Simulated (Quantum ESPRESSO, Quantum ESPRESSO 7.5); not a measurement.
# H on fcc sites of Al(111), stepped through the coverage

Wanted: a table for H on fcc sites of Al(111) against the coverage, and what can be fitted to it.

Method: plane-wave DFT, PBE, GBRV ultrasoft pseudopotentials, in Quantum ESPRESSO 7.5.

## Step 1: The starting structure

It takes space group Fm-3m (No. 225, cubic). Conventional cell: a = 4.050 Å, b = 4.050 Å, c = 4.050 Å, α = 90.00°, β = 90.00°, γ = 90.00°. Nearest to Al lie 12 Al at 2.86 Å.

Set-up: Slabs of 3 layers, covered on the upper face; adsorbates and the top layer relax in a periodic cell, the rest is held (the clean slab relaxes both outer layers); a run under open boundaries (ESM, bc1) gives both vacuum levels. Cells of one to 9 surface sites carry the coverages, on meshes of like density; cold smearing of 0.02 Ry. The slabs take the lattice constants of the bulk relaxed by the same program.

Members 0.1667, 0.25, 0.3333, 0.5 and 0.6667 took the same steps and show in the table alone.

## Step 2: Relaxing cell and ions of the reference

The bulk crystal is relaxed in cell and atoms; the members are built on its lattice constants.

ref.vc.in reads:

```
&control
  prefix = 'ref.vc'
  outdir = './out'
  pseudo_dir = './pseudo'
  nstep = 40
  forc_conv_thr = 0.0003
  calculation = 'vc-relax'
/
&system
  ibrav = 0
  nat = 1
  ntyp = 1
  ecutwfc = 50
  ecutrho = 250
  occupations = 'smearing'
  smearing = 'mv'
  degauss = 0.02
/
&electrons
  conv_thr = 1e-09
  mixing_beta = 0.4
  electron_maxstep = 120
/
&ions
/
&cell
  press_conv_thr = 0.3
/
ATOMIC_SPECIES
  Al  26.9815  al_pbe_v1.uspp.F.UPF
CELL_PARAMETERS angstrom
  0.00000000000000 2.02500000000000 2.02500000000000
  2.02500000000000 0.00000000000000 2.02500000000000
  2.02500000000000 2.02500000000000 0.00000000000000
ATOMIC_POSITIONS crystal
  Al  0.000000000000 0.000000000000 0.000000000000
K_POINTS automatic
  17 17 17 0 0 0
```

The run is started by

```bash
OMP_NUM_THREADS=1 mpirun -n 4 pw.x -nk 4 -in ref.vc.in > ref.vc.out
```

Log:

```text
Program PWSCF v.7.5 starts
[citation notice left out]

     Parallel version (MPI & OpenMP), running on       4 processor cores
     Number of MPI processes:                 4
     Threads/MPI process:                     1

     MPI processes distributed on     1 nodes
[...]
Current dimensions of program PWSCF are:
     Max number of different atomic species (ntypx) = 10
     Max number of k-points (npk) =  40000
     Max angular momentum in pseudopotentials (lmaxx) =  4
     Message from routine setup:
     using ibrav=0 with symmetry is DISCOURAGED, use correct ibrav instead

     K-points division:     npool     =       4
     Subspace diagonalization in iterative solution of the eigenvalue problem:
     a serial algorithm will be used

     G-vector sticks info
     --------------------
     sticks:   dense  smooth     PW     G-vecs:    dense   smooth      PW
     Sum         499     409    127                 7391     5329     965

     Using Slab Decomposition

     bravais-lattice index     =            0
     lattice parameter (alat)  =       5.4118  a.u.
     unit-cell volume          =     112.0732 (a.u.)^3
     number of atoms/cell      =            1
     number of atomic types    =            1
     number of electrons       =         3.00
     number of Kohn-Sham states=            6
     kinetic-energy cutoff     =      50.0000  Ry
     charge density cutoff     =     250.0000  Ry
     scf convergence threshold =      1.0E-09
     mixing beta               =       0.4000
     number of iterations used =            8  plain     mixing
     energy convergence thresh.=      1.0E-04
     force convergence thresh. =      3.0E-04
     press convergence thresh. =      3.0E-01
     Exchange-correlation= SLA  PW   PBE  PBE
                           (   1   4   3   4   0   0   0)
     nstep                     =           40

     celldm(1)=   5.411765  celldm(2)=   0.000000  celldm(3)=   0.000000
     celldm(4)=   0.000000  celldm(5)=   0.000000  celldm(6)=   0.000000

     crystal axes: (cart. coord. in units of alat)
               a(1) = (   0.000000   0.707107   0.707107 )
               a(2) = (   0.707107   0.000000   0.707107 )
               a(3) = (   0.707107   0.707107   0.000000 )

     reciprocal axes: (cart. coord. in units 2 pi/alat)
               b(1) = ( -0.707107  0.707107  0.707107 )
               b(2) = (  0.707107 -0.707107  0.707107 )
               b(3) = (  0.707107  0.707107 -0.707107 )

     PseudoPot. # 1 for Al read from file:
     ./pseudo/al_pbe_v1.uspp.F.UPF
     Pseudo is Ultrasoft + core correction, Zval =  3.0
     Generated by new atomic code, or converted to UPF format
     Using radial grid of  893 points,  3 beta functions with:
                l(1) =   0
                l(2) =   1
                l(3) =   2
     Q(r) pseudized with  8 coefficients,  rinner =    0.900   0.900   0.900
                                                       0.900   0.900

     atomic species   valence    mass     pseudopotential
     Al                3.00    26.98150     Al( 1.00)

     48 Sym. Ops., with inversion, found

   Cartesian axes

     site n.     atom                  positions (alat units)
         1        Al     tau(   1) = (   0.0000000   0.0000000   0.0000000  )

     number of k points=   165  Marzari-Vanderbilt smearing, width (Ry)=  0.0200

     Number of k-points >= 100: set verbosity='high' to print them.

     Dense  grid:     7391 G-vectors     FFT dimensions: (  27,  27,  27)

     Smooth grid:     5329 G-vectors     FFT dimensions: (  25,  25,  25)

     Estimated max dynamical RAM per process >      10.02 MB

     Estimated total dynamical RAM >      34.65 MB

     Initial potential from superposition of free atoms

     starting charge       2.9975, renormalised to       3.0000
     Starting wfcs are    4 randomized atomic wfcs +    2 random wfcs

     total cpu time spent up to now is        0.4 secs

     per-process dynamical memory:    11.0 Mb

     Self-consistent Calculation

     iteration #  1     ecut=    50.00 Ry     beta= 0.40
     Davidson diagonalization with overlap
     ethr =  1.00E-02,  avg # of iterations =  5.5

     Threshold (ethr) on eigenvalues was too large:
     Diagonalizing with lowered threshold

     Davidson diagonalization with overlap
     ethr =  2.07E-04,  avg # of iterations =  2.2

     total cpu time spent up to now is        1.0 secs

     total energy              =      -6.70846005 Ry
     estimated scf accuracy    <       0.00619770 Ry

     iteration #  2     ecut=    50.00 Ry     beta= 0.40
[...]
total energy              =      -6.70782064 Ry
     estimated scf accuracy    <       0.00200173 Ry

     iteration #  3     ecut=    50.00 Ry     beta= 0.40
[...]
total energy              =      -6.70789330 Ry
     estimated scf accuracy    <       0.00000515 Ry

     iteration #  4     ecut=    50.00 Ry     beta= 0.40
[...]
total energy              =      -6.70789416 Ry
     estimated scf accuracy    <       0.00000007 Ry

     iteration #  5     ecut=    50.00 Ry     beta= 0.40
[...]
total energy              =      -6.70789416 Ry
     estimated scf accuracy    <          3.2E-09 Ry

     iteration #  6     ecut=    50.00 Ry     beta= 0.40
[...]
End of self-consistent calculation

     Number of k-points >= 100: set verbosity='high' to print the bands.

     the Fermi energy is     7.8265 ev

!    total energy              =      -6.70789416 Ry
     estimated scf accuracy    <          6.9E-11 Ry
     smearing contrib. (-TS)   =       0.00012297 Ry
     internal energy E=F+TS    =      -6.70801713 Ry

     The total energy is F=E-TS. E is the sum of the following terms:
     one-electron contribution =       2.96505471 Ry
     hartree contribution      =       0.00835307 Ry
     xc contribution           =      -4.28985930 Ry
     ewald contribution        =      -5.39156561 Ry

     convergence has been achieved in   6 iterations

     Forces acting on atoms (cartesian axes, Ry/au):

     atom    1 type  1   force =     0.00000000    0.00000000    0.00000000

     Total force =     0.000000     Total SCF correction =     0.000000

     Computing stress (Cartesian axis) and pressure

          total   stress  (Ry/bohr**3)                   (kbar)     P=       -6.07
[...]
estimated scf accuracy    <          2.3E-12 Ry
     smearing contrib. (-TS)   =       0.00011864 Ry
     internal energy E=F+TS    =      -6.70803110 Ry

     The total energy is F=E-TS. E is the sum of the following terms:
     one-electron contribution =       2.98314045 Ry
     hartree contribution      =       0.00840632 Ry
     xc contribution           =      -4.29406417 Ry
     ewald contribution        =      -5.40551371 Ry

     convergence has been achieved in   4 iterations

     Forces acting on atoms (cartesian axes, Ry/au):

     atom    1 type  1   force =     0.00000000    0.00000000    0.00000000

     Total force =     0.000000     Total SCF correction =     0.000000

     Computing stress (Cartesian axis) and pressure

          total   stress  (Ry/bohr**3)                   (kbar)     P=       -0.10
  -0.00000070   0.00000000   0.00000000           -0.10        0.00        0.00
  -0.00000000  -0.00000070  -0.00000000           -0.00       -0.10       -0.00
  -0.00000000  -0.00000000  -0.00000070           -0.00       -0.00       -0.10

     Energy error            =      6.8E-06 Ry
     Gradient error          =      0.0E+00 Ry/Bohr
     Cell gradient error     =      1.0E-01 kbar

     bfgs converged in   3 scf cycles and   2 bfgs steps
     (criteria: energy <  1.0E-04 Ry, force <  3.0E-04 Ry/Bohr, cell <  3.0E-01 kbar)

     End of BFGS Geometry Optimization

     Final enthalpy           =      -6.7079124680 Ry

     File ./out/ref.vc.bfgs deleted, as requested
Begin final coordinates
     new unit-cell volume =    111.20785 a.u.^3 (    16.47930 Ang^3 )
     density =      2.71879 g/cm^3

CELL_PARAMETERS (angstrom)
   0.000000000   2.019774799   2.019774799
   2.019774799   0.000000000   2.019774799
   2.019774799   2.019774799  -0.000000000

ATOMIC_POSITIONS (crystal)
Al               0.0000000000        0.0000000000        0.0000000000
End final coordinates

[...]
Final scf calculation at the relaxed structure.
     The G-vectors are recalculated for the final unit cell
     Results may differ from those at the preceding step.

     G-vector sticks info
     --------------------
     sticks:   dense  smooth     PW     G-vecs:    dense   smooth      PW
     Sum         499     397    127                 7391     5209     965

     Using Slab Decomposition

     bravais-lattice index     =            0
     lattice parameter (alat)  =       5.4118  a.u.
     unit-cell volume          =     111.2078 (a.u.)^3
     number of atoms/cell      =            1
     number of atomic types    =            1
     number of electrons       =         3.00
     number of Kohn-Sham states=            6
     kinetic-energy cutoff     =      50.0000  Ry
     charge density cutoff     =     250.0000  Ry
     scf convergence threshold =      1.0E-11
     mixing beta               =       0.4000
     number of iterations used =            8  plain     mixing
     press convergence thresh. =      3.0E-01
     Exchange-correlation= SLA  PW   PBE  PBE
                           (   1   4   3   4   0   0   0)

     celldm(1)=   5.411765  celldm(2)=   0.000000  celldm(3)=   0.000000
     celldm(4)=   0.000000  celldm(5)=   0.000000  celldm(6)=   0.000000

     crystal axes: (cart. coord. in units of alat)
               a(1) = (   0.000000   0.705282   0.705282 )
               a(2) = (   0.705282   0.000000   0.705282 )
               a(3) = (   0.705282   0.705282  -0.000000 )

     reciprocal axes: (cart. coord. in units 2 pi/alat)
               b(1) = ( -0.708936  0.708936  0.708936 )
               b(2) = (  0.708936 -0.708936  0.708936 )
               b(3) = (  0.708936  0.708936 -0.708936 )

     PseudoPot. # 1 for Al read from file:
     ./pseudo/al_pbe_v1.uspp.F.UPF
     Pseudo is Ultrasoft + core correction, Zval =  3.0
     Generated by new atomic code, or converted to UPF format
     Using radial grid of  893 points,  3 beta functions with:
                l(1) =   0
                l(2) =   1
                l(3) =   2
     Q(r) pseudized with  8 coefficients,  rinner =    0.900   0.900   0.900
                                                       0.900   0.900

     atomic species   valence    mass     pseudopotential
     Al                3.00    26.98150     Al( 1.00)

     48 Sym. Ops., with inversion, found

   Cartesian axes

     site n.     atom                  positions (alat units)
         1        Al     tau(   1) = (   0.0000000   0.0000000   0.0000000  )

     number of k points=   165  Marzari-Vanderbilt smearing, width (Ry)=  0.0200

     Number of k-points >= 100: set verbosity='high' to print them.

     Dense  grid:     7391 G-vectors     FFT dimensions: (  27,  27,  27)

     Smooth grid:     5209 G-vectors     FFT dimensions: (  25,  25,  25)

     Estimated max dynamical RAM per process >      10.05 MB

     Estimated total dynamical RAM >      34.79 MB

     Initial potential from superposition of free atoms

     starting charge       2.9975, renormalised to       3.0000
     Starting wfcs are    4 randomized atomic wfcs +    2 random wfcs

     total cpu time spent up to now is        4.2 secs

     per-process dynamical memory:    12.4 Mb

     Self-consistent Calculation

     iteration #  1     ecut=    50.00 Ry     beta= 0.40
     Davidson diagonalization with overlap
     c_bands:  2 eigenvalues not converged
     c_bands:  1 eigenvalues not converged
     c_bands:  1 eigenvalues not converged
     c_bands:  1 eigenvalues not converged
     c_bands:  1 eigenvalues not converged
     c_bands:  1 eigenvalues not converged
     c_bands:  1 eigenvalues not converged
     c_bands:  1 eigenvalues not converged
     c_bands:  1 eigenvalues not converged
     c_bands:  1 eigenvalues not converged
     c_bands:  2 eigenvalues not converged
     c_bands:  2 eigenvalues not converged
     c_bands:  1 eigenvalues not converged
     c_bands:  1 eigenvalues not converged
     c_bands:  1 eigenvalues not converged
     c_bands:  1 eigenvalues not converged
     ethr =  1.00E-06,  avg # of iterations = 14.3

     total cpu time spent up to now is        5.1 secs

     total energy              =      -6.70848632 Ry
     estimated scf accuracy    <       0.00618203 Ry

[...]
iteration #  7     ecut=    50.00 Ry     beta= 0.40
[...]
End of self-consistent calculation

     Number of k-points >= 100: set verbosity='high' to print the bands.

     the Fermi energy is     7.9081 ev

!    total energy              =      -6.70791235 Ry
     estimated scf accuracy    <          5.6E-14 Ry
     smearing contrib. (-TS)   =       0.00011864 Ry
     internal energy E=F+TS    =      -6.70803098 Ry

     The total energy is F=E-TS. E is the sum of the following terms:
     one-electron contribution =       2.98314054 Ry
     hartree contribution      =       0.00840633 Ry
     xc contribution           =      -4.29406415 Ry
     ewald contribution        =      -5.40551371 Ry

     convergence has been achieved in   7 iterations

     Forces acting on atoms (cartesian axes, Ry/au):

     atom    1 type  1   force =     0.00000000    0.00000000    0.00000000

     Total force =     0.000000     Total SCF correction =     0.000000

     Computing stress (Cartesian axis) and pressure

          total   stress  (Ry/bohr**3)                   (kbar)     P=       -0.10
  -0.00000070   0.00000000  -0.00000000           -0.10        0.00       -0.00
   0.00000000  -0.00000070   0.00000000            0.00       -0.10        0.00
  -0.00000000   0.00000000  -0.00000070           -0.00        0.00       -0.10

[...]
=------------------------------------------------------------------------------=
   JOB DONE.
=------------------------------------------------------------------------------=
```

Elapsed: 6.9 s, on 4 MPI ranks of Arm Neoverse V1, shared host; peak memory 0.19 GiB; 27 s of CPU time.

Step by step:

```
step  energy less that of the first step (eV)  largest force (eV/Å)  volume (Å³)
   1                                   0.0000                0.0000        16.61
   2                                  -0.0002                0.0000        16.56
   3                                  -0.0002                0.0000        16.48
   4                                  -0.0002                0.0000        16.48
```

```
conventional cell, symmetrised  before  after  change
                         a (Å)   4.050  4.040  -0.3 %
                         b (Å)   4.050  4.040  -0.3 %
                         c (Å)   4.050  4.040  -0.3 %
              volume (Å³/atom)   16.61  16.48  -0.8 %
```

The relaxed structure:

```
CELL_PARAMETERS angstrom
0.00000 2.01977 2.01977
2.01977 0.00000 2.01977
2.01977 2.01977 0.00000
ATOMIC_POSITIONS crystal
Al 0.00000 0.00000 0.00000
```

 The last row is no step: it is a fresh SCF in the final cell with a new plane-wave basis, +0 meV from the row before.

This step gave:

```
free energy  : -91.2658 eV
Fermi energy : 7.908 eV
```

## Step 3: Self-consistent run of the reference

A bulk run at that cell gives the reference energy and levels.

ref.bulk.in reads:

```
&control
  prefix = 'ref.bulk'
  outdir = './out'
  pseudo_dir = './pseudo'
  calculation = 'scf'
  tprnfor = .true.
/
&system
  ibrav = 0
  nat = 1
  ntyp = 1
  ecutwfc = 40
  ecutrho = 200
  occupations = 'smearing'
  smearing = 'mv'
  degauss = 0.02
/
&electrons
  conv_thr = 1e-09
  mixing_beta = 0.4
  electron_maxstep = 120
/
ATOMIC_SPECIES
  Al  26.9815  al_pbe_v1.uspp.F.UPF
CELL_PARAMETERS angstrom
  0.00000000000000 2.01977479900000 2.01977479900000
  2.01977479900000 0.00000000000000 2.01977479900000
  2.01977479900000 2.01977479900000 0.00000000000000
ATOMIC_POSITIONS crystal
  Al  0.000000000000 0.000000000000 0.000000000000
K_POINTS automatic
  17 17 17 0 0 0
```

The run is started by

```bash
OMP_NUM_THREADS=1 mpirun -n 4 pw.x -nk 4 -in ref.bulk.in > ref.bulk.out
```

Log:

```text
[banner, memory and clock lines left out]
Program PWSCF v.7.5 starts
[citation notice left out]

[...]
Message from routine setup:
[...]
bravais-lattice index     =            0
     lattice parameter (alat)  =       5.3978  a.u.
     unit-cell volume          =     111.2078 (a.u.)^3
     number of atoms/cell      =            1
     number of atomic types    =            1
     number of electrons       =         3.00
     number of Kohn-Sham states=            6
     kinetic-energy cutoff     =      40.0000  Ry
     charge density cutoff     =     200.0000  Ry
     scf convergence threshold =      1.0E-09
     mixing beta               =       0.4000
     number of iterations used =            8  plain     mixing
     Exchange-correlation= SLA  PW   PBE  PBE
                           (   1   4   3   4   0   0   0)

[...]
PseudoPot. # 1 for Al read from file:
     ./pseudo/al_pbe_v1.uspp.F.UPF
     Pseudo is Ultrasoft + core correction, Zval =  3.0
     Generated by new atomic code, or converted to UPF format
     Using radial grid of  893 points,  3 beta functions with:
                l(1) =   0
                l(2) =   1
                l(3) =   2
     Q(r) pseudized with  8 coefficients,  rinner =    0.900   0.900   0.900
                                                       0.900   0.900

     atomic species   valence    mass     pseudopotential
     Al                3.00    26.98150     Al( 1.00)

     48 Sym. Ops., with inversion, found

[...]
number of k points=   165  Marzari-Vanderbilt smearing, width (Ry)=  0.0200

     Number of k-points >= 100: set verbosity='high' to print them.

     Dense  grid:     5209 G-vectors     FFT dimensions: (  25,  25,  25)

     Smooth grid:     3839 G-vectors     FFT dimensions: (  24,  24,  24)

     Initial potential from superposition of free atoms

     starting charge       2.9975, renormalised to       3.0000
     Starting wfcs are    4 randomized atomic wfcs +    2 random wfcs

     per-process dynamical memory:     9.1 Mb

     Self-consistent Calculation

     iteration #  1     ecut=    40.00 Ry     beta= 0.40
     Davidson diagonalization with overlap
     ethr =  1.00E-02,  avg # of iterations =  5.6

     Threshold (ethr) on eigenvalues was too large:
     Diagonalizing with lowered threshold

     Davidson diagonalization with overlap
     ethr =  2.07E-04,  avg # of iterations =  2.0

     total energy              =      -6.70847423 Ry
     estimated scf accuracy    <       0.00619482 Ry

     iteration #  2     ecut=    40.00 Ry     beta= 0.40
[...]
total energy              =      -6.70783293 Ry
     estimated scf accuracy    <       0.00200291 Ry

     iteration #  3     ecut=    40.00 Ry     beta= 0.40
[...]
total energy              =      -6.70790517 Ry
     estimated scf accuracy    <       0.00000515 Ry

     iteration #  4     ecut=    40.00 Ry     beta= 0.40
[...]
c_bands:  1 eigenvalues not converged
     c_bands:  1 eigenvalues not converged
[...]
total energy              =      -6.70790602 Ry
     estimated scf accuracy    <       0.00000007 Ry

     iteration #  5     ecut=    40.00 Ry     beta= 0.40
[...]
total energy              =      -6.70790603 Ry
     estimated scf accuracy    <          2.8E-09 Ry

     iteration #  6     ecut=    40.00 Ry     beta= 0.40
[...]
End of self-consistent calculation

     Number of k-points >= 100: set verbosity='high' to print the bands.

     the Fermi energy is     7.9082 ev

!    total energy              =      -6.70790603 Ry
     estimated scf accuracy    <          5.8E-11 Ry
     smearing contrib. (-TS)   =       0.00011863 Ry
     internal energy E=F+TS    =      -6.70802466 Ry

     The total energy is F=E-TS. E is the sum of the following terms:
     one-electron contribution =       2.98313788 Ry
     hartree contribution      =       0.00840648 Ry
     xc contribution           =      -4.29405526 Ry
     ewald contribution        =      -5.40551376 Ry

     convergence has been achieved in   6 iterations

     Forces acting on atoms (cartesian axes, Ry/au):

     atom    1 type  1   force =     0.00000000    0.00000000    0.00000000

     Total force =     0.000000     Total SCF correction =     0.000000

[...]
```

Run time: 2.4 s. Hardware: 4 MPI ranks; peak memory 0.17 GiB.

Read from the output:

- free energy: -91.2657 eV

(Part 1 of 8 ends here.)

[Logs are printed without paths, hosts, clocks, repeated set-up lines and the standing remarks that a program may print on its own settings, such as how far it seeks lower states.]

[Hosts, paths, dates, database ids (printed as entryN), source tags and the programs' standing remarks are cut or masked in the printed files.]

[Maps of the electrostatic potential energy from the unnamed code leave out the sawtooth potential of an applied field or a dipole correction, so their vacuum need not be flat; planar profiles and work functions include it.]
